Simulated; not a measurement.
## Electron–phonon scattering in ScTaB4 (TaScB4, AlB2-type layers in turn)

The plan: relax ScTaB4 (TaScB4, AlB2-type layers in turn), check its phonons, and, if the lattice is stable, compute its Eliashberg function and ρ(T).

Method: DFT PBE, scalar-relativistic, plane waves, PAW.

The structure was built from a prototype and need not be the compound's stable phase.

### 1. Set-up

Symmetry: P6/mmm, No. 191, hexagonal system. Conventional cell: a = 3.125 Å, b = 3.125 Å, c = 6.750 Å, α = 90.00°, β = 90.00°, γ = 120.00°. Ta has 12 B at 2.47 Å nearest. Nearest to Sc lie 12 B at 2.47 Å. Nearest to B lie 3 B at 1.80 Å and 3 Ta at 2.47 Å and 3 Sc at 2.47 Å. Farther neighbours are not listed.

As a file:

```cif
data_structure
_symmetry_space_group_name_H-M 'P6/mmm'
_symmetry_Int_Tables_number 191
_cell_length_a 3.1250
_cell_length_b 3.1250
_cell_length_c 6.7500
_cell_angle_alpha 90.000
_cell_angle_beta 90.000
_cell_angle_gamma 120.000
_cell_volume 57.09
loop_
_atom_site_label
_atom_site_type_symbol
_atom_site_symmetry_multiplicity
_atom_site_Wyckoff_symbol
_atom_site_fract_x
_atom_site_fract_y
_atom_site_fract_z
_atom_site_occupancy
Ta1 Ta 1 a 0.00000 0.00000 0.00000 1
Sc1 Sc 1 b 0.00000 0.00000 0.50000 1
B1 B 4 h 0.33333 0.66667 0.25000 1
```

### 2. Relaxation

Lattice constant and positions set the bands and the force constants, so the cell is relaxed first.

input.yaml reads:

```yaml
crystal:
  lattice:
    - [3.125, 0.0, 0.0]
    - [-1.5625, 2.70633, 0.0]
    - [0.0, 0.0, 6.75]
  atoms:
    - { symbol: Ta, position: [0.0, 0.0, 0.0] }
    - { symbol: Sc, position: [0.0, 0.0, 0.5] }
    - { symbol: B, position: [0.33333333, 0.66666667, 0.25] }
    - { symbol: B, position: [0.66666667, 0.33333333, 0.25] }
    - { symbol: B, position: [0.33333333, 0.66666667, 0.75] }
    - { symbol: B, position: [0.66666667, 0.33333333, 0.75] }
kpoints:
  mp_grid: { grid: [9, 9, 4] }
hamiltonian:
  xc: pbe
scf:
  occupations: { method: gaussian, width: 0.1 }
output:
  forces: true
  stress: true
  eigenvalues: true
relax:
  adjacent_minimum: "off"
  f_tol: 0.005
  max_steps: 80
  cell: { stress_tol: 0.05 }
```

Run with:

```bash
dft run input.yaml --threads 4 --pin off --max-ram 16384MiB --backend cpu --events-out ev --progress --plain --runs-dir out
```

Numbers of over 12 decimals in the logs are rounded to 6 here.

The program printed:

```text
Engine: dft, aarch64-unknown-linux-gnu
Pseudopotentials: kind: paw
Pseudopotential: Ta, paw, valence charge 13, recommended cutoff 420 eV (normal), Ta.paw
Pseudopotential: Sc, paw, valence charge 11, recommended cutoff 420 eV (normal), Sc.paw
Pseudopotential: B, paw, valence charge 3, recommended cutoff 420 eV (normal), B.paw
Functional definition: PBE
  parameter kappa = 0.804
  parameter beta = 0.066725
  exchange = pbe_x(kappa = kappa, mu = beta*pi^2/3)
  correlation = pbe_c(beta = beta)
Crystal: 6 atoms, lattice volume = 57.087 Å³
Basis set: ecut = 420 eV, 1139 PW (Γ), exchange–correlation on 48×48×96 points (8 copies of the dense FFT grid, shifted against one another)
Bands: 24, of which v1, the nominal top of the filled ones, is band 18 counted from 1 (17 counted from 0)
Symmetry: 24 space group operations
Space group: P6/mmm (ITA 191), of the structure as read, at distance tolerance 3.9e-5 Å
k-points: 36 of 324
Non-local potential: Ta, projectors of the file, l = 0: 3, l = 1: 2, l = 2: 2, l = 3: 1
Non-local potential: Sc, projectors of the file, l = 0: 3, l = 1: 2, l = 2: 3, l = 3: 1
Non-local potential: B, projectors of the file, l = 0: 2, l = 1: 2, l = 2: 1
PAW form: soft (Blöchl's): semilocal exchange-correlation on the pseudo side does not see the compensation charge
PAW one-centre angular grid: Ta, 590 points (default); XC on 64 Gauss nodes
PAW one-centre angular grid: Sc, 590 points (default); XC on 64 Gauss nodes
PAW one-centre angular grid: B, 110 points (default); XC on 64 Gauss nodes
Initial density: superposition of atomic densities (neutral atoms: chi_scale 0, normalization atom), corrected by the library's trained network
Initial wavefunctions: pseudopotential atomic-orbital guess
Functional: x = pbe(κ = 0.804, μ = 0.219515), c = pbe(β = 0.066725)
SCF iter   1: F=—  HF=-12697.043797 eV  |F-HF|=—  |Δ(HF+E_count)|=         —  Δρ=9.97e-3  dr2=4.30e-1  ethr=1.77e-3  ⟨swp⟩=5.3  Hψ=3885  notcnv=0
preconditioner: auto → Resta (q_TF=auto, 2.527 Å⁻¹)  ε∞=7.7  [insulator: Δε(μ)=0.123 eV  Ē_g=8.461 eV  σ=0.100 eV  W_gap=0.61  n_scr=22 (ndim 8)  ℏωp=22.0 eV  f_vac=0.000  D(μ)=1.12/eV (n_scr^D=4)  ε∞_Penn≈7.7]
SCF iter   2: F=—  HF=-12697.002638 eV  |F-HF|=—  |Δ(HF+E_count)|=   4.12e-2  Δρ=4.70e-3  dr2=9.42e-2  ethr=1.20e-3  ⟨swp⟩=1.2  Hψ=1161  notcnv=0  defer=4
preconditioner: auto → Kerker (q_TF=auto, 2.527 Å⁻¹)  [metal: Δε(μ)=0.086 eV  Ē_g=8.496 eV  σ=0.100 eV  W_gap=0.45  n_scr=22 (ndim 8)  ℏωp=22.0 eV  f_vac=0.000  D(μ)=1.23/eV (n_scr^D=4)]
SCF iter   3: F=—  HF=-12696.990586 eV  |F-HF|=—  |Δ(HF+E_count)|=   1.21e-2  Δρ=5.15e-4  dr2=1.38e-4  ethr=2.62e-4  ⟨swp⟩=2.0  Hψ=1068  notcnv=0  defer=12
SCF iter   4: F=—  HF=-12696.990519 eV  |F-HF|=—  |Δ(HF+E_count)|=   6.69e-5  Δρ=8.49e-5  dr2=3.28e-6  ethr=3.84e-7  ⟨swp⟩=2.0  Hψ=1147  notcnv=0  defer=12
SCF iter   5: F=—  HF=-12696.990508 eV  |F-HF|=—  |Δ(HF+E_count)|=   1.09e-5  Δρ=1.95e-5  dr2=3.86e-7  ethr=9.10e-9  ⟨swp⟩=2.1  Hψ=1330  notcnv=0  defer=48
SCF iter   6: F=-12696.990508 eV  HF=-12696.990508 eV  |F-HF|=1.02e-8  |Δ(HF+E_count)|=   8.16e-8  Δρ=4.22e-6  dr2=1.83e-8  ethr=2.78e-10  ⟨swp⟩=9.1  Hψ=3587  notcnv=0
SCF 1 converged in 6 iterations: F = -12696.990508 eV  dr2 = 1.83e-8
  greatest PAW one-centre occupation: 0.999 electrons in one spin orbital (limit 2), on the Ta atom at site 0 (counted from 0), in its partial waves of l = 0
relax step   1: F+E_penalty+E_count = -12696.99050821 eV  Δ(F+E_penalty+E_count) = +0.000e0 eV  max|allowed force component| = 3.694e-1 eV/Å  Δτ_max = 0.0000 Å  P = -2.099 GPa  Ω = 57.087 Å³  (6 SCF iters, dr2 threshold 1.00e-7 eV, accepted)
Crystal: 6 atoms, lattice volume = 57.024 Å³
Basis set: ecut = 420 eV, 1115 PW (Γ), exchange–correlation on 48×48×96 points (8 copies of the dense FFT grid, shifted against one another)
Initial density: handed on by an earlier stage of this run
Initial wavefunctions: those handed on with the density
iter 1 solved again at ethr=8.83e-4 eV; its pass at ethr=3.10e-3 eV (dr2=3.18e-1 eV) is discarded
SCF iter   1: F=—  HF=-12697.086319 eV  |F-HF|=—  |Δ(HF+E_count)|=         —  Δρ=9.28e-3  dr2=3.18e-1  ethr=8.83e-4  ⟨swp⟩=1.0  Hψ=5105  notcnv=0
preconditioner: auto → Kerker (q_TF=auto, 2.527 Å⁻¹)  [metal: Δε(μ)=0.034 eV  Ē_g=8.588 eV  σ=0.100 eV  W_gap=0.19  n_scr=22 (ndim 8)  ℏωp=22.0 eV  f_vac=0.000  D(μ)=1.48/eV (n_scr^D=4)]
SCF iter   2: F=—  HF=-12697.058025 eV  |F-HF|=—  |Δ(HF+E_count)|=   2.83e-2  Δρ=4.61e-3  dr2=7.02e-2  ethr=8.83e-4  ⟨swp⟩=2.2  Hψ=1080  notcnv=0
SCF iter   3: F=—  HF=-12697.047787 eV  |F-HF|=—  |Δ(HF+E_count)|=   1.02e-2  Δρ=1.32e-3  dr2=4.42e-3  ethr=1.95e-4  ⟨swp⟩=1.3  Hψ=876  notcnv=0
SCF iter   4: F=—  HF=-12697.046863 eV  |F-HF|=—  |Δ(HF+E_count)|=   9.23e-4  Δρ=2.80e-4  dr2=5.46e-5  ethr=1.23e-5  ⟨swp⟩=2.2  Hψ=1108  notcnv=0
SCF iter   5: F=—  HF=-12697.046850 eV  |F-HF|=—  |Δ(HF+E_count)|=   1.36e-5  Δρ=6.24e-5  dr2=5.36e-6  ethr=1.52e-7  ⟨swp⟩=2.0  Hψ=1187  notcnv=0
SCF iter   6: F=-12697.046849 eV  HF=-12697.046849 eV  |F-HF|=7.32e-8  |Δ(HF+E_count)|=   5.11e-7  Δρ=1.07e-5  dr2=1.03e-7  ethr=1.67e-9  ⟨swp⟩=6.8  Hψ=3714  notcnv=0
the search or the solves at the SCF's close seem to have found levels that the self-consistency loop had missed (the run counts 1). By its estimate they hold under 1e-12 electrons; where the run keeps them, the occupations were computed again with them
SCF 2 converged in 6 iterations: F = -12697.046849 eV  dr2 = 1.03e-7
relax step   2: F+E_penalty+E_count = -12697.04684906 eV  Δ(F+E_penalty+E_count) = -5.634e-2 eV  max|allowed force component| = 6.921e-2 eV/Å  Δτ_max = 0.0466 Å  P = -0.033 GPa  Ω = 57.024 Å³  energy of the carried Pulay correction = +8.234e-5 eV  (6 SCF iters, dr2 threshold 6.00e-7 eV, accepted)
Crystal: 6 atoms, lattice volume = 56.976 Å³
iter 1 solved again at ethr=2.06e-5 eV; its pass at ethr=3.10e-3 eV (dr2=7.41e-3 eV) is discarded
SCF iter   1: F=—  HF=-12697.049314 eV  |F-HF|=—  |Δ(HF+E_count)|=         —  Δρ=1.40e-3  dr2=7.41e-3  ethr=2.06e-5  ⟨swp⟩=1.0  Hψ=3988  notcnv=0
preconditioner: auto → Kerker (q_TF=auto, 2.527 Å⁻¹)  [metal: Δε(μ)=0.038 eV  Ē_g=8.533 eV  σ=0.100 eV  W_gap=0.21  n_scr=22 (ndim 8)  ℏωp=22.0 eV  f_vac=0.000  D(μ)=1.80/eV (n_scr^D=10)]
SCF iter   2: F=—  HF=-12697.048683 eV  |F-HF|=—  |Δ(HF+E_count)|=   6.31e-4  Δρ=6.99e-4  dr2=1.55e-3  ethr=2.06e-5  ⟨swp⟩=1.1  Hψ=866  notcnv=0
SCF iter   3: F=—  HF=-12697.048454 eV  |F-HF|=—  |Δ(HF+E_count)|=   2.30e-4  Δρ=2.07e-4  dr2=1.15e-4  ethr=4.29e-6  ⟨swp⟩=1.2  Hψ=874  notcnv=0
SCF iter   4: F=—  HF=-12697.048416 eV  |F-HF|=—  |Δ(HF+E_count)|=   3.77e-5  Δρ=4.32e-5  dr2=1.13e-6  ethr=3.19e-7  ⟨swp⟩=2.1  Hψ=1052  notcnv=0
SCF iter   5: F=-12697.048416 eV  HF=-12697.048416 eV  |F-HF|=1.05e-7  |Δ(HF+E_count)|=   1.87e-7  Δρ=1.13e-5  dr2=1.36e-7  ethr=1.67e-9  ⟨swp⟩=5.8  Hψ=3547  notcnv=0
SCF 3 converged in 5 iterations: F = -12697.048416 eV  dr2 = 1.36e-7
relax step   3: F+E_penalty+E_count = -12697.04841580 eV  Δ(F+E_penalty+E_count) = -1.567e-3 eV  max|allowed force component| = 1.035e-4 eV/Å  Δτ_max = 0.0075 Å  P = -0.119 GPa  Ω = 56.976 Å³  energy of the carried Pulay correction = +1.441e-4 eV  (5 SCF iters, dr2 threshold 6.00e-7 eV, accepted)
[...]
relax step   4: F+E_penalty+E_count = -12697.04846711 eV  Δ(F+E_penalty+E_count) = -5.131e-5 eV  max|allowed force component| = 2.204e-3 eV/Å  Δτ_max = 0.0001 Å  P = +0.020 GPa  Ω = 56.943 Å³  energy of the carried Pulay correction = +1.871e-4 eV  (4 SCF iters, dr2 threshold 4.38e-8 eV, accepted)
[...]
relax step   5: F+E_penalty+E_count = -12697.04846376 eV  Δ(F+E_penalty+E_count) = +3.351e-6 eV  max|allowed force component| = 3.110e-5 eV/Å  Δτ_max = 0.0002 Å  P = -0.000 GPa  Ω = 56.948 Å³  energy of the carried Pulay correction = +1.812e-4 eV  (3 SCF iters, dr2 threshold 9.68e-9 eV, accepted)
Initial wavefunctions: pseudopotential atomic-orbital guess (no wavefunctions were taken with the density)
iter 1 solved again at ethr=3.60e-8 eV; its pass at ethr=3.10e-3 eV (dr2=1.30e-5 eV) is discarded
SCF iter   1: F=—  HF=-12697.048451 eV  |F-HF|=—  |Δ(HF+E_count)|=         —  Δρ=1.08e-4  dr2=2.95e-7  ethr=3.60e-8  ⟨swp⟩=3.5  Hψ=6090  notcnv=0
preconditioner: auto → Kerker (q_TF=auto, 2.528 Å⁻¹)  [metal: Δε(μ)=0.028 eV  Ē_g=8.542 eV  σ=0.100 eV  W_gap=0.15  n_scr=22 (ndim 8)  ℏωp=22.0 eV  f_vac=0.000  D(μ)=1.81/eV (n_scr^D=10)]
SCF iter   2: F=—  HF=-12697.048446 eV  |F-HF|=—  |Δ(HF+E_count)|=   4.81e-6  Δρ=5.59e-5  dr2=8.31e-8  ethr=8.19e-10  ⟨swp⟩=2.4  Hψ=1300  notcnv=0
SCF iter   3: F=—  HF=-12697.048450 eV  |F-HF|=—  |Δ(HF+E_count)|=   3.19e-6  Δρ=1.38e-6  dr2=2.44e-10  ethr=2.31e-10  ⟨swp⟩=2.0  Hψ=1217  notcnv=0
SCF iter   4: F=-12697.048450 eV  HF=-12697.048450 eV  |F-HF|=3.64e-12  |Δ(HF+E_count)|=   1.06e-9  Δρ=2.00e-7  dr2=1.19e-11  ethr=1.00e-12  ⟨swp⟩=5.4  Hψ=3361  notcnv=0
SCF 6 converged in 4 iterations: F = -12697.048450 eV  dr2 = 1.19e-11
relax step   6: F+E_penalty+E_count = -12697.04844969 eV  Δ(F+E_penalty+E_count) = +1.407e-5 eV  max|allowed force component| = 1.021e-4 eV/Å  Δτ_max = 0.0000 Å  P = +0.002 GPa  Ω = 56.948 Å³  stress off target by 3.32e-2 GPa  SCF on the basis re-selected at this cell (its energy is not comparable with the rows above)  (4 SCF iters)
basis re-selected at this cell: Δ(F+E_penalty+E_count) = +1.407e-5 eV, ΔP = +0.002 GPa vs the last step (what re-selecting the basis moved, of the pressure what is left beyond the Pulay correction that the steps carried, after the strain that the cell walked since its last selection, with what the two solves' SCF thresholds leave and, on support functions, any second-order correction that the steps lacked; it is no m [...]
SCF converged after 4 iterations
Free energy (F): -12697.048450 eV
Harris-Foulkes:  -12697.048450 eV  (|F-HF|=3.64e-12)
Internal energy: -12697.039393 eV  (E = F + TS)
E sigma→0 (E₀):  -12697.043921 eV
Entropy (-TS):   -0.009057 eV (-1.509 meV/atom)
Fermi energy:    15.969696 eV
--- Per-component energies (eV) ---
  E_band       = -149.050755
  E_kinetic    = 832.615360
  E_local      = -1320.504979  (includes V_loc(G=0)·N_el)
  E_nonlocal   = 140.818393
  E_hartree    = 466.289684
  E_xc         = -457.140197
  E_vxc        = -493.667733  (∫ρ·V_xc dr)
  E_paw        = -9667.156883  (= ΣΔE_a)
  E_vpaw       = -240.891378  (= ΣTr[D̂ρ^β])
  E_aug_tail   = 0.000154  (compensation charges beyond the density's cutoff)
  E_ewald      = -2691.960926
  E_smearing   = -0.009057  (= −TS)
  E_closure    = 0.000000  (closes the sum)
  Σ components = -12697.048450   (vs F -12697.048450, Δ=0.00e0)
--- Forces (eV/Å), atoms counted from 1 ---
  atom   1  Ta     0.00000000     0.00000000     0.00000000
  atom   2  Sc     0.00000000    -0.00000000     0.00000000
  atom   3  B     -0.00000000     0.00000000    -0.00010209
  atom   4  B      0.00000000    -0.00000000    -0.00010209
  atom   5  B     -0.00000000     0.00000000     0.00010209
  atom   6  B      0.00000000    -0.00000000     0.00010209
  max |Σ_I F_I| component: 5.55e-17 eV/Å
--- Stress (GPa, compression-positive) ---
       -0.013854      -0.000000       0.000000
       -0.000000      -0.013854      -0.000000
        0.000000      -0.000000       0.033200
  P = ⅓ Tr σ = 0.0018 GPa (0.018 kbar)
--- Band table (eV; the first three rows and the last of 36) ---
  k-point 0: bands = [... 14 lower, 13.2079, 14.9080, 14.9080, 15.7267, 15.7267, 16.8246, 16.8246, 17.8801, ... 2 higher]
  k-point 1: bands = [... 14 lower, 14.5035, 14.5783, 14.5783, 15.8608, 15.8608, 17.3858, 17.3858, 17.4302, ... 2 higher]
  k-point 2: bands = [... 14 lower, 14.2982, 14.2982, 15.3372, 16.0333, 16.0333, 16.8004, 17.9677, 17.9677, ... 2 higher]
  k-point 35: bands = [... 14 lower, 12.7234, 12.7234, 13.2184, 13.2184, 18.4843, 18.9982, 18.9982, 19.5913, ... 2 higher]
--- Relaxed structure (5 steps of the walk, 5 accepted, 1 SCFs on fresh bases) ---
  F+E_penalty+E_count = -12697.04844969 eV   max|allowed force component| = 1.021e-4 eV/Å   (the final SCF, on the basis selected at the relaxed cell)
  cell:  # Å, volume = 56.9479 Å³
    - [3.093959, 0, -4.48357368126656e-19]
    - [-1.546979, 2.679447, 2.2417868406332625e-19]
    - [-9.684518054424041e-19, 0, 6.869388]
  atoms:
    - { symbol: Ta, position: [0, 0, 1.499143744671315e-19] }
    - { symbol: Sc, position: [0, 0, 0.500000] }
    - { symbol: B, position: [0.333333, 0.666667, 0.244223] }
    - { symbol: B, position: [0.666667, 0.333333, 0.244223] }
    - { symbol: B, position: [0.333333, 0.666667, 0.755777] }
    - { symbol: B, position: [0.666667, 0.333333, 0.755777] }
```

It took 5.2 s on 4 threads of Arm Neoverse V1, shared host; peak memory 0.42 GiB; 18 s of CPU time.

Step by step:

```
step  energy less that of the first step (eV)  largest force component (eV/Å)  pressure (GPa)  volume (Å³)
   1                                   0.0000                          0.3694           -2.10        57.09
   2                                  -0.0563                          0.0692           -0.03        57.02
   3                                  -0.0579                          0.0001           -0.12        56.98
   4                                  -0.0580                          0.0022            0.02        56.94
   5                                  -0.0580                          0.0000            0.00        56.95
  6*                                  -0.0579                          0.0001            0.00        56.95
```

Relaxation steps marked * repeat the geometry before them on a plane-wave basis chosen anew for their cell, so energy and pressure can jump there.

The run keeps the 24 symmetry operations that it works with, so distortions that break them were not tested.

```
conventional cell, symmetrised  before  after  change
                         a (Å)   3.125  3.094  -1.0 %
                         b (Å)   3.125  3.094  -1.0 %
                         c (Å)   6.750  6.869  +1.8 %
              volume (Å³/atom)    9.51   9.49  -0.2 %
```

The atoms that moved most (Å, as changes of fractional coordinates times the final cell):

```
atom     dx     dy      dz  length
  B6  0.000  0.000   0.040   0.040
  B5  0.000  0.000   0.040   0.040
  B4  0.000  0.000  -0.040   0.040
  B3  0.000  0.000  -0.040   0.040
```

The relaxed structure:

```xyz
6
Lattice="3.0940 0.0000 0.0000 -1.5470 2.6794 0.0000 0.0000 0.0000 6.8694" Properties=species:S:1:pos:R:3 pbc="T T T"
Ta    0.0000    0.0000    0.0000
Sc    0.0000    0.0000    3.4347
B     0.0000    1.7863    1.6777
B     1.5470    0.8931    1.6777
B     0.0000    1.7863    5.1917
B     1.5470    0.8931    5.1917
```

This step gave:

```yaml
pressure: 0.001831 GPa
volume_per_atom: 9.491 Å³
metallic_on_mesh: yes
gap_on_the_k_mesh: 0 eV
```

The largest force is now 1.0e-4 eV/Å and the largest stress component 0.033 GPa.

### 3. Tight relaxation

Phonons are second derivatives about the minimum, so the remaining forces must be small: the thresholds are tightened.

input.yaml reads:

```yaml
crystal:
  lattice:
    - [3.0939588335, 0.0, 0.0]
    - [-1.5469794168, 2.6794469481, 0.0]
    - [0.0, 0.0, 6.8693879069]
  atoms:
    - { symbol: Ta, position: [0.0, 0.0, 0.0] }
    - { symbol: Sc, position: [0.0, 0.0, 0.5] }
    - { symbol: B, position: [0.3333333333, 0.6666666667, 0.2442228866] }
    - { symbol: B, position: [0.6666666667, 0.3333333333, 0.2442228866] }
    - { symbol: B, position: [0.3333333333, 0.6666666667, 0.7557771134] }
    - { symbol: B, position: [0.6666666667, 0.3333333333, 0.7557771134] }
kpoints:
  mp_grid: { grid: [12, 12, 4] }
hamiltonian:
  xc: pbe
scf:
  occupations: { method: methfessel_paxton, width: 0.2 }
output:
  forces: true
  stress: true
  eigenvalues: true
relax:
  adjacent_minimum: "off"
  f_tol: 0.001
  max_steps: 60
  cell: { stress_tol: 0.01 }
```

The program printed:

```text
[the first part of the log is left out]
  E_closure    = -0.000000  (closes the sum)
  Σ components = -12697.054948   (vs F -12697.054948, Δ=0.00e0)
--- Forces (eV/Å), atoms counted from 1 ---
  atom   1  Ta     0.00000000    -0.00000000     0.00000000
  atom   2  Sc    -0.00000000    -0.00000000     0.00000000
  atom   3  B     -0.00000000    -0.00000000    -0.00005797
  atom   4  B      0.00000000     0.00000000    -0.00005797
  atom   5  B      0.00000000    -0.00000000     0.00005797
[...]
--- Relaxed structure (5 steps of the walk, 5 accepted, 1 SCFs on fresh bases) ---
[...]
cell:  # Å, volume = 56.9318 Å³
    - [3.090181, 2.8832366864878404e-11, 0.0]
    - [-1.545091, 2.676175, 0.0]
    - [0.0, 0.0, 6.884249]
  atoms:
    - { symbol: Ta, position: [0, 0, 0] }
    - { symbol: Sc, position: [0, 0, 0.500000] }
    - { symbol: B, position: [0.333333, 0.666667, 0.244662] }
    - { symbol: B, position: [0.666667, 0.333333, 0.244662] }
    - { symbol: B, position: [0.333333, 0.666667, 0.755338] }
    - { symbol: B, position: [0.666667, 0.333333, 0.755338] }
[key lines of the parts left out:]
P = ⅓ Tr σ = 0.0014 GPa (0.014 kbar)
```

It took 7.6 s on 4 threads; peak memory 0.44 GiB; 27 s of CPU time.

Relaxation path:

```
step  energy less that of the first step (eV)  largest force component (eV/Å)  pressure (GPa)  volume (Å³)
   1                                   0.0000                          0.0342           -0.08        56.95
   2                                  -0.0005                          0.0144           -0.24        56.99
   3                                  -0.0007                          0.0021           -0.03        56.94
   4                                  -0.0007                          0.0003           -0.01        56.93
   5                                  -0.0007                          0.0001            0.00        56.93
   6                                  -0.0007                          0.0001            0.00        56.93
```

The log counts 1 steps on a newly chosen plane-wave basis, not all of them marked here; energy and pressure can jump at such steps.

```
conventional cell, symmetrised  before  after  change
                         a (Å)   3.094  3.090  -0.1 %
                         b (Å)   3.094  3.090  -0.1 %
                         c (Å)   6.869  6.884  +0.2 %
              volume (Å³/atom)    9.49   9.49  -0.0 %
```

Final coordinates:

```cif
data_structure
_symmetry_space_group_name_H-M 'P 1'
_symmetry_Int_Tables_number 1
_cell_length_a 3.0902
_cell_length_b 3.0902
_cell_length_c 6.8842
_cell_angle_alpha 90.000
_cell_angle_beta 90.000
_cell_angle_gamma 120.000
_cell_volume 56.93
loop_
_atom_site_label
_atom_site_type_symbol
_atom_site_fract_x
_atom_site_fract_y
_atom_site_fract_z
_atom_site_occupancy
Ta1 Ta 0.00000 0.00000 0.00000 1
Sc2 Sc 0.00000 0.00000 0.50000 1
B3 B 0.33333 0.66667 0.24466 1
B4 B 0.66667 0.33333 0.24466 1
B5 B 0.33333 0.66667 0.75534 1
B6 B 0.66667 0.33333 0.75534 1
```

This step gave:

```yaml
pressure: 0.001380 GPa
volume_per_atom: 9.489 Å³
```

The largest force is now 5.8e-5 eV/Å and the largest stress component 0.0042 GPa, small enough for phonons.

[end of part 1 of 4]

[Logs are printed without paths, hosts, clocks, repeated set-up lines and the standing remarks that a program may print on its own settings, such as how far it seeks lower states.]

[Hosts, paths, dates, database ids (printed as entryN), source tags and the programs' standing remarks are cut or masked in the printed files.]
